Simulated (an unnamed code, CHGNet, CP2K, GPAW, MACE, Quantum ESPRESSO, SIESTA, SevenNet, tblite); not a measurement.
# Quantum ESPRESSO on random rock-salt alloy of NbC and TiC (64 atoms): settings compared

How far do other settings of Quantum ESPRESSO move the forces in random rock-salt alloy of NbC and TiC (64 atoms)? One run of the same program serves as the yardstick.

Calculated with Quantum ESPRESSO 7.5; the method is named at each step.

## Step 1: Starting point

The cell holds 64 atoms: 28 Ti, 32 C and 4 Nb. Its edges and angles: a = 8.692 Å, b = 8.692 Å, c = 8.692 Å, α = 90.0°, β = 90.0°, γ = 90.0°. It derives from NbC (rock-salt), repeated 2×2×2. Rock-salt NbC, 2 x 2 x 2 conventional cells, 28 of 32 Nb sites given to Ti at random (x = 0.875), lattice by Vegard's rule (a = 4.346 Å); not relaxed, displaced by a Gaussian of 0.02 Å. Then every atom was moved at random, 0.02 Å r.m.s. a Cartesian component.

The yardstick, on the same geometry:

```
method                 : Kohn-Sham DFT, PBE, SSSP efficiency 1.3.0 pseudopotentials, plane waves (Quantum ESPRESSO 7.5); sssp-pbe-1.3.0-efficiency, cutoffs 45/360 Ry, Γ point
r.m.s. force component : 0.5088 eV/Å
longest force          : 1.728 eV/Å
pressure               : 1.386 GPa
time                   : 3 min on 2 MPI ranks of Arm Neoverse V2, shared host
CPU time               : 6 min
```

## Step 2: PBE, sssp-1.3.0-efficiency, 35/280 Ry

Method: Kohn-Sham DFT, PBE, SSSP efficiency 1.3.0 pseudopotentials, plane waves.

Input file pw.in:

```
&control
  calculation = 'scf'
  pseudo_dir = './pseudo'
  outdir = './tmp'
  disk_io = 'none'
  tprnfor = .true.
  tstress = .true.
/
&system
  ibrav = 0
  nat = 64
  ntyp = 3
  ecutwfc = 35
  ecutrho = 280
  nosym = .true.
  occupations = 'smearing'
  smearing = 'fd'
  degauss = 0.003675
/
&electrons
  conv_thr = 3.2e-07
  electron_maxstep = 100
  mixing_beta = 0.2
  mixing_mode = 'local-TF'
  diagonalization = 'david'
/
ATOMIC_SPECIES
Ti 47.867 Ti.upf
C 12.011 C.upf
Nb 92.906 Nb.upf
CELL_PARAMETERS angstrom
8.69160 0.00000 0.00000
0.00000 8.69160 0.00000
0.00000 0.00000 8.69160
ATOMIC_POSITIONS crystal
Ti 0.99750 0.00025 0.99914
C 0.25358 0.00903 0.99854
Ti 0.99826 0.25220 0.25068
C 0.25299 0.25208 0.25314
Ti 0.25312 0.00750 0.24526
C 0.00633 0.99965 0.24616
Ti 0.24424 0.25304 0.99322
C 0.00100 0.25514 0.99978
Ti 0.00104 0.99843 0.50223
C 0.25075 0.00002 0.49536
Ti 0.99734 0.25380 0.75184
C 0.25057 0.25407 0.75129
Ti 0.25175 0.99582 0.75003
C 0.99516 0.00705 0.74777
Nb 0.25178 0.25235 0.49307
C 0.99988 0.23983 0.50004
Ti 0.99985 0.50382 0.99630
C 0.25204 0.49850 0.99782
Nb 0.99412 0.75620 0.24696
C 0.25230 0.74710 0.25536
Ti 0.25160 0.49587 0.24663
C 0.00165 0.50595 0.25277
Ti 0.25200 0.75120 0.00179
C 0.00111 0.75292 0.00141
Ti 0.00446 0.49770 0.49691
C 0.24522 0.49984 0.49628
Ti 0.00544 0.75290 0.74299
C 0.25205 0.74775 0.75561
Ti 0.24632 0.50088 0.74973
C 0.00380 0.49985 0.74290
Ti 0.24703 0.75015 0.49836
C 0.99685 0.75056 0.49943
Ti 0.50407 0.99496 0.00305
C 0.75578 0.99665 0.00010
Ti 0.50621 0.24467 0.24588
C 0.74870 0.24676 0.25056
Ti 0.74849 0.99991 0.24519
C 0.49700 0.00296 0.24645
Nb 0.75426 0.25085 0.99870
C 0.49710 0.24443 0.99934
Ti 0.49674 0.99815 0.49391
C 0.74928 0.00338 0.49824
Nb 0.50083 0.25102 0.74966
C 0.74508 0.25202 0.75005
Ti 0.75436 0.00109 0.74796
C 0.49865 0.99761 0.75391
Ti 0.75230 0.24670 0.50268
C 0.49326 0.25615 0.49768
Ti 0.50039 0.50357 0.00337
C 0.74908 0.50074 0.99648
Ti 0.49939 0.74297 0.24990
C 0.75018 0.75252 0.25177
Ti 0.75009 0.49883 0.24882
C 0.50616 0.49732 0.24780
Ti 0.75118 0.75127 0.00437
C 0.49763 0.74633 0.99968
[... 4 atom lines left out ...]
Ti 0.75161 0.49837 0.75824
C 0.50084 0.50267 0.74737
Ti 0.74783 0.75955 0.50202
C 0.50708 0.75095 0.50432
K_POINTS gamma
```

Command:

```bash
$ OMP_NUM_THREADS=1 mpirun -np 2 pw.x -in pw.in > output.txt
```

What it wrote:

```text
Program PWSCF
     gamma-point specific algorithms are used
     Parallelization info
     sticks:   dense  smooth     PW     G-vecs:    dense   smooth      PW
     Min        3002    1498    374               175309    61950    7754
     Max        3003    1499    375               175310    61955    7761
     Sum        6005    2997    749               350619   123905   15515
     bravais-lattice index     =            0
     lattice parameter (alat)  =      16.4247  a.u.
     unit-cell volume          =    4430.9392 (a.u.)^3
     number of atoms/cell      =           64
     number of atomic types    =            3
     number of electrons       =       516.00
     number of Kohn-Sham states=          310
     kinetic-energy cutoff     =      35.0000  Ry
     charge density cutoff     =     280.0000  Ry
     scf convergence threshold =      3.2E-07
     mixing beta               =       0.2000
     number of iterations used =            8  local-TF  mixing
     Exchange-correlation= SLA  PW   PBX  PBC
                           (   1   4   3   4   0   0   0)
     crystal axes: (cart. coord. in units of alat)
               a(1) = (   1.000000   0.000000   0.000000 )
               a(2) = (   0.000000   1.000000   0.000000 )
               a(3) = (   0.000000   0.000000   1.000000 )
     reciprocal axes: (cart. coord. in units 2 pi/alat)
               b(1) = (  1.000000  0.000000  0.000000 )
               b(2) = (  0.000000  1.000000  0.000000 )
               b(3) = (  0.000000  0.000000  1.000000 )
     PseudoPot. # 1 for Ti:
     Pseudo is Ultrasoft + core correction, Zval = 12.0
     PseudoPot. # 2 for C :
     Pseudo is Projector augmented-wave + core cor, Zval =  4.0
     PseudoPot. # 3 for Nb:
     Pseudo is Projector augmented-wave + core cor, Zval = 13.0
     atomic species   valence    mass     pseudopotential
     Ti               12.00    47.86700     Ti( 1.00)
     C                 4.00    12.01100     C ( 1.00)
     Nb               13.00    92.90600     Nb( 1.00)
     No symmetry found
   Cartesian axes
     number of k points=     1  Fermi-Dirac smearing, width (Ry)=  0.0037
                       cart. coord. in units 2pi/alat
        k(    1) = (   0.0000000   0.0000000   0.0000000), wk =   2.0000000
     Dense  grid:   175310 G-vectors     FFT dimensions: (  90,  90,  90)
     Smooth grid:    61953 G-vectors     FFT dimensions: (  64,  64,  64)
     Check: negative core charge=   -0.000010
     Initial potential from superposition of free atoms
     starting charge     487.9889, renormalised to     516.0000
     negative rho (up, down):  4.040E-02 0.000E+00
     Starting wfcs are  448 randomized atomic wfcs
     Self-consistent Calculation
     iteration #  1     ecut=    35.00 Ry     beta= 0.20
     negative rho (up, down):  4.014E-02 0.000E+00
     total energy              =   -5276.41771247 Ry
     estimated scf accuracy    <      54.03599982 Ry
     iteration #  2     ecut=    35.00 Ry     beta= 0.20
     negative rho (up, down):  3.885E-02 0.000E+00
     total energy              =   -5266.54532884 Ry
     estimated scf accuracy    <      37.15573974 Ry
     iteration #  3     ecut=    35.00 Ry     beta= 0.20
     negative rho (up, down):  3.367E-02 0.000E+00
     total energy              =   -5269.27800261 Ry
     estimated scf accuracy    <       9.98878814 Ry
     iteration #  4     ecut=    35.00 Ry     beta= 0.20
     negative rho (up, down):  2.793E-02 0.000E+00
     total energy              =   -5268.66415882 Ry
     estimated scf accuracy    <       3.96094566 Ry
     iteration #  5     ecut=    35.00 Ry     beta= 0.20
     negative rho (up, down):  3.021E-02 0.000E+00
     total energy              =   -5269.36808282 Ry
     estimated scf accuracy    <       0.67370385 Ry
     iteration #  6     ecut=    35.00 Ry     beta= 0.20
[...]
total energy              =   -5269.42506176 Ry
     estimated scf accuracy    <       0.28060533 Ry
[...]
c_bands:  1 eigenvalues not converged
[...]
c_bands:  4 eigenvalues not converged
[...]
c_bands:  1 eigenvalues not converged
[...]
total energy              =   -5269.40058922 Ry
[...]
iteration # 19     ecut=    35.00 Ry     beta= 0.20
[...]
total energy              =   -5269.40059083 Ry
     estimated scf accuracy    <       0.00000052 Ry
     iteration # 20     ecut=    35.00 Ry     beta= 0.20
[...]
total energy              =   -5269.40059078 Ry
     estimated scf accuracy    <       0.00000046 Ry
     iteration # 21     ecut=    35.00 Ry     beta= 0.20
     negative rho (up, down):  2.949E-02 0.000E+00
     End of self-consistent calculation
          k = 0.0000 0.0000 0.0000 (  7758 PWs)   bands (ev):
   -41.3364 -41.3225 -41.3056 -41.2985 -41.2927 -41.2897 -41.2863 -41.2801
   -41.2758 -41.2693 -41.2604 -41.2543 -41.2536 -41.2477 -41.2467 -41.2394
   -41.2353 -41.2270 -41.2236 -41.2201 -41.2191 -41.2119 -41.2094 -41.2047
   -41.1979 -41.1917 -41.1914 -41.1851 -39.5719 -39.5494 -39.5255 -39.4716
   -17.8447 -17.8314 -17.8288 -17.8190 -17.7723 -17.7607 -17.7553 -17.7396
   -17.7199 -17.7163 -17.7118 -17.7079 -17.7042 -17.6984 -17.6898 -17.6846
[...]
17.3794  17.4023  17.4056  17.4150  17.4226  17.4354  17.4412  17.4536
    17.7922  17.8224  17.8412  17.8557  17.8895  17.9219  17.9271  17.9427
    17.9520  17.9655  17.9840  18.0013  18.0358  18.0445  18.0911  18.1422
    18.1505  18.1572  18.1620  18.1831  18.1935  18.2211
     the Fermi energy is    14.9936 ev
!    total energy              =   -5269.40059078 Ry
     estimated scf accuracy    <       0.00000007 Ry
     smearing contrib. (-TS)   =      -0.02888532 Ry
     internal energy E=F+TS    =   -5269.37170546 Ry
     The total energy is F=E-TS. E is the sum of the following terms:
     one-electron contribution =    -844.71800926 Ry
     hartree contribution      =     699.48121892 Ry
     xc contribution           =    -769.73187253 Ry
     ewald contribution        =   -3322.79859385 Ry
     one-center paw contrib.   =   -1031.60444874 Ry
     convergence has been achieved in  21 iterations
     negative rho (up, down):  2.949E-02 0.000E+00
     Forces acting on atoms (cartesian axes, Ry/au):
     atom    1 type  1   force =     0.03183218    0.01393077   -0.01189895
     atom    2 type  2   force =    -0.00380133   -0.02873621   -0.00046367
     atom    3 type  1   force =    -0.00598488   -0.00545775   -0.00388406
     atom    4 type  2   force =    -0.01095481   -0.00119165   -0.05233197
     atom    5 type  1   force =    -0.01040146   -0.03637498   -0.00856414
     atom    6 type  2   force =    -0.02326546    0.04342094    0.01390115
[...]
atom   62 type  2   force =    -0.00477165    0.00197566    0.00932065
     atom   63 type  1   force =     0.01294999   -0.03880011    0.00521981
     atom   64 type  2   force =    -0.03599498    0.00284072   -0.02119611
     Total force =     0.273905     Total SCF correction =     0.000731
     Computing stress (Cartesian axis) and pressure
     negative rho (up, down):  2.949E-02 0.000E+00
          total   stress  (Ry/bohr**3)                   (kbar)     P=        0.01
   0.00001353  -0.00001563  -0.00000956            1.99       -2.30       -1.41
  -0.00001563  -0.00001101  -0.00000788           -2.30       -1.62       -1.16
  -0.00000956  -0.00000788  -0.00000224           -1.41       -1.16       -0.33
     Message from routine punch:
     Nothing written, as per user request (disk_io='none')
```

Wall time 2.1 min (2 MPI ranks of Arm Neoverse V2, shared host); peak memory 0.98 GiB.

Banners, paths, timers and routine set-up lines are dropped from the logs unmarked, and long logs keep their key lines alone; longer cuts are marked.

Against the reference:

| Item | Value |
| --- | --- |
| r.m.s. force component | 0.5082 eV/Å |
| r.m.s. difference of force components | 3.411 meV/Å |
| longest difference of force vectors | 13.23 meV/Å |
| force difference over r.m.s. force | 0.6704 % |
| slope of forces against the reference's | 0.999 |
| correlation of force components | 1 |
| pressure | 0.0013 GPa |
| pressure difference | -1.384 GPa |
| energy less the same-level run's | 13.34 meV/atom |
| r.m.s. force difference from the same-level run | 3.411 meV/Å |

This is a coarse setting, run to see what it loses.

Length of the force difference by element (eV/Å):

| element | atoms | mean | most |
| --- | --- | --- | --- |
| C | 32 | 0.0076 | 0.013 |
| Nb | 4 | 0.0036 | 0.0044 |
| Ti | 28 | 0.0018 | 0.0032 |

The surroundings of C48, which bears the longest force, nearest first, numbered as they follow in the input and with coordinates relative to it.

```csv
atom,x,y,z,distance (Å),bonds,Fx,Fy,Fz (eV/Å)
C48,0.00,0.00,0.00,0.00,6,1.56,-0.68,-0.22
Nb15,-2.10,-0.03,-0.04,2.10,6,-0.77,-0.67,1.03
Ti57,0.07,2.11,0.03,2.11,6,0.32,0.56,-0.34
Nb43,0.07,-0.04,2.19,2.19,6,-0.14,-0.56,0.23
Ti35,0.11,-0.10,-2.19,2.19,6,-0.59,0.66,0.37
Ti41,0.03,-2.24,-0.03,2.24,6,0.53,-0.19,0.57
Ti47,2.25,-0.08,0.04,2.25,6,-0.01,0.65,-0.52
C4,-2.09,-0.04,-2.13,2.98,6,-0.28,-0.03,-1.35
C54,0.11,2.10,-2.17,3.02,6,-0.18,0.19,0.17
```

Forces lie 0.67 % from the reference's, at 0.71 times its CPU time.

## Step 3: PBE, sg15-1.2, 80/320 Ry

Method: Kohn-Sham DFT, PBE, SG15 1.2 norm-conserving pseudopotentials, plane waves.

The pseudopotential files are exchanged too: ./pseudo now holds the set sg15-pbe-1.2.

pw.in: that of step 2 with these lines changed.

```diff
@@ -12,4 +12,4 @@
   ntyp = 3
-  ecutwfc = 35
-  ecutrho = 280
+  ecutwfc = 80
+  ecutrho = 320
   nosym = .true.
```

Command:

```bash
$ OMP_NUM_THREADS=1 mpirun -np 4 pw.x -in pw.in > output.txt
```

What it wrote:

```text
[banner, memory and clock lines left out]
Program PWSCF
     gamma-point specific algorithms are used
     one sub-group per band group will be used
     bravais-lattice index     =            0
     lattice parameter (alat)  =      16.4247  a.u.
     unit-cell volume          =    4430.9392 (a.u.)^3
     number of atoms/cell      =           64
     number of atomic types    =            3
[... lines left out ...]
     scf convergence threshold =      3.2E-07
[... lines left out ...]
     number of k points=     1  Fermi-Dirac smearing, width (Ry)=  0.0037
[... lines left out ...]
     total energy              =   -4056.77150000 Ry
[... lines left out ...]
     total energy              =   -4050.92824342 Ry
[... lines left out ...]
     total energy              =   -4055.24810558 Ry
[... lines left out ...]
     c_bands:  2 eigenvalues not converged
[... lines left out ...]
     total energy              =   -4055.49371291 Ry
[... lines left out ...]
     total energy              =   -4055.49371321 Ry
[... lines left out ...]
   -41.2425 -41.2280 -41.2107 -41.2052 -41.1993 -41.1963 -41.1936 -41.1863
   -41.1832 -41.1760 -41.1643 -41.1597 -41.1561 -41.1507 -41.1504 -41.1430
   -41.1383 -41.1296 -41.1267 -41.1222 -41.1210 -41.1145 -41.1119 -41.1063
[...]
17.9131  17.9437  17.9616  17.9766  18.0104  18.0452  18.0503  18.0681
    18.0776  18.0898  18.1094  18.1233  18.1594  18.1667  18.2139  18.2726
    18.2844  18.2890  18.3051  18.3196  18.3268  18.3435
     the Fermi energy is    15.0977 ev
!    total energy              =   -4055.49371371 Ry
     estimated scf accuracy    <       0.00000017 Ry
     smearing contrib. (-TS)   =      -0.02912894 Ry
     internal energy E=F+TS    =   -4055.46458477 Ry
     The total energy is F=E-TS. E is the sum of the following terms:
     one-electron contribution =    -837.51399208 Ry
     hartree contribution      =     673.54024776 Ry
     xc contribution           =    -568.69224660 Ry
     ewald contribution        =   -3322.79859385 Ry
     convergence has been achieved in  17 iterations
     Forces acting on atoms (cartesian axes, Ry/au):
     atom    1 type  1   force =     0.03183651    0.01407086   -0.01192608
     atom    2 type  2   force =    -0.00378145   -0.02914965   -0.00042332
     atom    3 type  1   force =    -0.00599802   -0.00552495   -0.00387764
[...]
atom   63 type  1   force =     0.01298615   -0.03880064    0.00508415
     atom   64 type  2   force =    -0.03625791    0.00291182   -0.02099233
     Total force =     0.274145     Total SCF correction =     0.001806
     Computing stress (Cartesian axis) and pressure
          total   stress  (Ry/bohr**3)                   (kbar)     P=       14.74
   0.00011301  -0.00001553  -0.00001000           16.62       -2.28       -1.47
  -0.00001553   0.00008960  -0.00000794           -2.28       13.18       -1.17
  -0.00001000  -0.00000794   0.00009796           -1.47       -1.17       14.41
     Message from routine punch:
     Nothing written, as per user request (disk_io='none')
```

Elapsed: 1.8 min, on 4 MPI ranks; peak memory 1.4 GiB.

Compared with the plane-wave run:

| Quantity | Value |
| --- | --- |
| r.m.s. force component | 0.5087 eV/Å |
| r.m.s. difference of force components | 4.908 meV/Å |
| longest difference of force vectors | 17.59 meV/Å |
| force difference over r.m.s. force | 0.9647 % |
| slope of forces against the reference's | 0.9998 |
| correlation of force components | 1 |
| pressure | 1.474 GPa |
| pressure difference | 0.088 GPa |

Against the first run (0.67 %), the force difference from the reference is 0.96 %, at 1.7 times the CPU time (on 4 against 2 cores).

The run ends at a pressure of 1.47 GPa, with forces up to 1.7 eV/Å.

## Step 4: All runs compared

Differences are against the plane-wave reference, forces as r.m.s. over components; share is that over the reference's r.m.s. force, slope the least-squares factor from reference forces to these. Total energies of different programs have different zeros and aren't compared.

| run | Δ force, r.m.s. (meV/Å) | share (%) | slope | Δ pressure (GPa) | cores | CPU time | memory (GiB) |
| --- | --- | --- | --- | --- | --- | --- | --- |
| reference | - | - | - | - | 2 | 6 min | 1.4 |
| QE PBE, sssp-1.3.0-efficiency, 35/280 Ry (coarse) | 3.41 | 0.670 | 0.999 | -1.38 | 2 | 4.2 min | 0.98 |
| QE PBE, sg15-1.2, 80/320 Ry | 4.91 | 0.965 | 1.000 | 0.088 | 4 | 7.4 min | 1.4 |

Rows marked coarse were listed beforehand as settings not expected to be converged; some can still land near the reference.

CPU time is summed over cores on a shared host, where runs went side by side, so it is rough. Symmetry, cutoffs, thresholds, outputs and thread counts weren't matched or tuned between programs; memory under MPI is the largest rank's times the ranks.

Within one program, basis, potentials and functional, energies share a zero. Each run against its twin at the usual cutoff or grid and solver:

| run | twin | Δ energy (meV/atom) | Δ force, r.m.s. (meV/Å) | CPU time over the twin's |
| --- | --- | --- | --- | --- |
| QE PBE, sssp-1.3.0-efficiency, 35/280 Ry | sssp-1.3.0-efficiency, 45/360 Ry | 13.3 | 3.41 | 0.71 |

## Step 5: Outcome

- nearest in forces: QE PBE, sssp-1.3.0-efficiency, 35/280 Ry (coarse), 0.67 %
- its CPU time: 4.2 min

What this shows: PBE on plane waves or a grid with other potentials, cutoffs or grids, coarse settings apart, differs from the reference by 0.96 % (QE PBE, sg15-1.2, 80/320 Ry) of the r.m.s. force; this holds the reference's own error, so differences of a few per cent don't tell which side is nearer the exact PBE result. Runs with settings chosen to be coarse differ by 0.67 % (QE PBE, sssp-1.3.0-efficiency, 35/280 Ry). None of the electronic-structure runs in the table takes under half the reference's CPU time of 6 min; they take 0.71 to 1.2 times as much. The reference's pressure holds the uncorrected Pulay stress of its 45 Ry basis, so small pressure differences, and their order, may be the reference's own error. The host structure and its lattice constant were typed by rule, without a check against the phase diagram. The electronic-structure runs sample only Γ, in a cell whose shortest periodic width is 9 Å, which is coarse for a cell with partly filled levels.

[Also dropped from logs without a mark: logging warnings of Python, and SIESTA's first energy breakdown and zero terms.]

[Logs are printed without paths, hosts, clocks, repeated set-up lines and the standing remarks that a program may print on its own settings, such as how far it seeks lower states.]

[Hosts, paths, dates, database ids (printed as entryN), source tags and the programs' standing remarks are cut or masked in the printed files.]
